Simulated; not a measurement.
## Simulated STM of Pd(531)

Wanted: filled- and empty-state images of Pd(531).

Method: plane-wave DFT, PBEsol, built-in PAW, in the first sound run; inputs show where later runs differ.

### Step 1. The starting structure

The cell holds 11 atoms: 11 Pd. Its edges and angles: a = 4.764 Å, b = 4.764 Å, c = 23.575 Å, α = 90.0°, β = 90.0°, γ = 99.6°. Vacuum lies along c.

### Step 2. Relaxing the slab

The structure is relaxed first, because levels and dipoles at a surface follow the positions of the outer atoms.

input.yaml

```yaml
crystal:
  lattice:
    - [4.76425755, 0.0, 0.0]
    - [-0.79404292, 4.6976213, 0.0]
    - [0.0, 0.0, 23.5753001018]
  atoms:
    - { symbol: Pd, position: [0.77142857, 0.62857143, 0.360546842] }
    - { symbol: Pd, position: [0.02857143, 0.17142857, 0.3884374736] }
    - { symbol: Pd, position: [0.28571429, 0.71428571, 0.4163281052] }
    - { symbol: Pd, position: [0.54285714, 0.25714286, 0.4442187368] }
    - { symbol: Pd, position: [0.8, 0.8, 0.4721093684] }
    - { symbol: Pd, position: [0.05714286, 0.34285714, 0.5] }
    - { symbol: Pd, position: [0.31428571, 0.88571429, 0.5278906316] }
    - { symbol: Pd, position: [0.57142857, 0.42857143, 0.5557812632] }
    - { symbol: Pd, position: [0.82857143, 0.97142857, 0.5836718948] }
    - { symbol: Pd, position: [0.08571429, 0.51428571, 0.6115625264] }
    - { symbol: Pd, position: [0.34285714, 0.05714286, 0.639453158] }
kpoints:
  mp_grid: { grid: [6, 6, 1] }
hamiltonian:
  xc: pbesol
scf:
  occupations: { method: fermi_dirac, width: 0.1 }
  convergence: { dr2_threshold: 1.0e-08 }
efield:
  axis: 3
  dipole_correction: true
  ramp_position: 0.97
  ramp_width: 0.06
relax:
  f_tol: 0.015
  max_steps: 90
  constraints: [{ sites: [0, 1, 2] }]
output:
  write_potential: true
  write_density: true
  volumetric_format: npy
```

Command:

```sh
dft run input.yaml --threads 4 --pin off --max-ram 6144MiB --backend cpu --events-out ev --progress --plain --runs-dir out
```

Then come: images and spectra; varying the input; A changed input. Settings of the main run: cutoff 420 eV, 14×14×1 k-mesh, Fermi-Dirac occupations, smearing width 0.05 eV, surface Pd(531), biases (-0.3, -1, -2, 0.3, 1, 2) V, heights (3.5) Å, PAW set soft 2.

Q: Predict the filled states, sample bias -0.3 V, setpoint the mean density at 3.5 Å; and empty states, sample bias +2 V, setpoint the mean density at 3.5 Å.

The bright spots lie over Pd in the filled states and over Pd in the empty states, with corrugations from 0.46 to 0.73 Å. Between 3 and 5 Å the density falls as exp(−2κz) with κ from 1.02 to 1.32 Å⁻¹, so the current drops by a factor of 7.7 to 14 per ångström. On this stepped face the corrugation is mostly the profile of the step.

| Quantity | Value |
| --- | --- |
| work function | 4.85 eV |
| filled states, sample bias -0.3 V, setpoint the mean density at 3.5 Å | corrugation 0.73 Å, highest over Pd |
| filled states, sample bias -1 V, setpoint the mean density at 3.5 Å | corrugation 0.57 Å, highest over Pd |
| filled states, sample bias -2 V, setpoint the mean density at 3.5 Å | corrugation 0.51 Å, highest over Pd |
| empty states, sample bias +1 V, setpoint the mean density at 3.5 Å | corrugation 0.51 Å, highest over Pd |
| empty states, sample bias +2 V, setpoint the mean density at 3.5 Å | corrugation 0.46 Å, highest over Pd |

The Tersoff-Hamann model takes an s-wave tip and leaves out forces between tip and sample. The in-plane cell was held at the value typed in, not relaxed. Spin-orbit coupling is left out, which matters for the bands of elements this heavy.

Wall times in the study that this comes from, which may hold more runs than are used here (PBEsol, Pd, 11 atoms, cutoff 420 eV), all on 4 threads of Arm Neoverse V2, shared host:

| run | k-mesh | wall time |
| --- | --- | --- |
| relaxation of atoms | 6×6×1 | 2.8 min |
| SCF and DOS | 14×14×1 | 5.1 min |
| SCF (altered settings) | 3×3×1 | 14 s |
| SCF (altered settings) | 14×14×1 | 4.6 min |

[Logs are printed without paths, hosts, clocks, repeated set-up lines and the standing remarks that a program may print on its own settings, such as how far it seeks lower states.]

[Hosts, paths, dates, database ids (printed as entryN), source tags and the programs' standing remarks are cut or masked in the printed files.]
